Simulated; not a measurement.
# Calculated records

```json
{"subject": "KRu, from a guessed structure to a relaxed one", "lattice_ang": [[3.5748, 0.0, 0.0], [-0.0, 3.5748, -0.0], [-0.0, -0.0, 3.5748]], "atoms": [["Ru", 0.5, 0.5, 0.5], ["K", 1.0, 0.0, 1.0]], "method": "DFT, r2SCAN, plane-wave PAW, files of the set soft_1, scalar-relativistic, no spin, cell and ions relaxed at zero pressure; PAW set soft_1", "program": "unnamed code", "settings": "cutoff 500 eV, 6×6×6 k-mesh, Fermi-Dirac occupations, smearing width 0.05 eV, PAW set soft 1", "cost": "1 run, 8.2 s in all on 4 threads of Arm Neoverse V2, shared host (the runs of this entry)", "notes": "The runs have no spin, and magnetism wasn’t tested.", "results": {"space_group_relaxed": "Pm-3m", "conventional_cell": "a = 3.575, b = 3.575, c = 3.575 Å; α = 90.0°, β = 90.0°, γ = 90.0°", "volume_per_atom": "22.84 Å³ (guess 40.68)"}}
```

[Logs are printed without paths, hosts, clocks, repeated set-up lines and the standing remarks that a program may print on its own settings, such as how far it seeks lower states.]

[Hosts, paths, dates, database ids (printed as entryN), source tags and the programs' standing remarks are cut or masked in the printed files.]
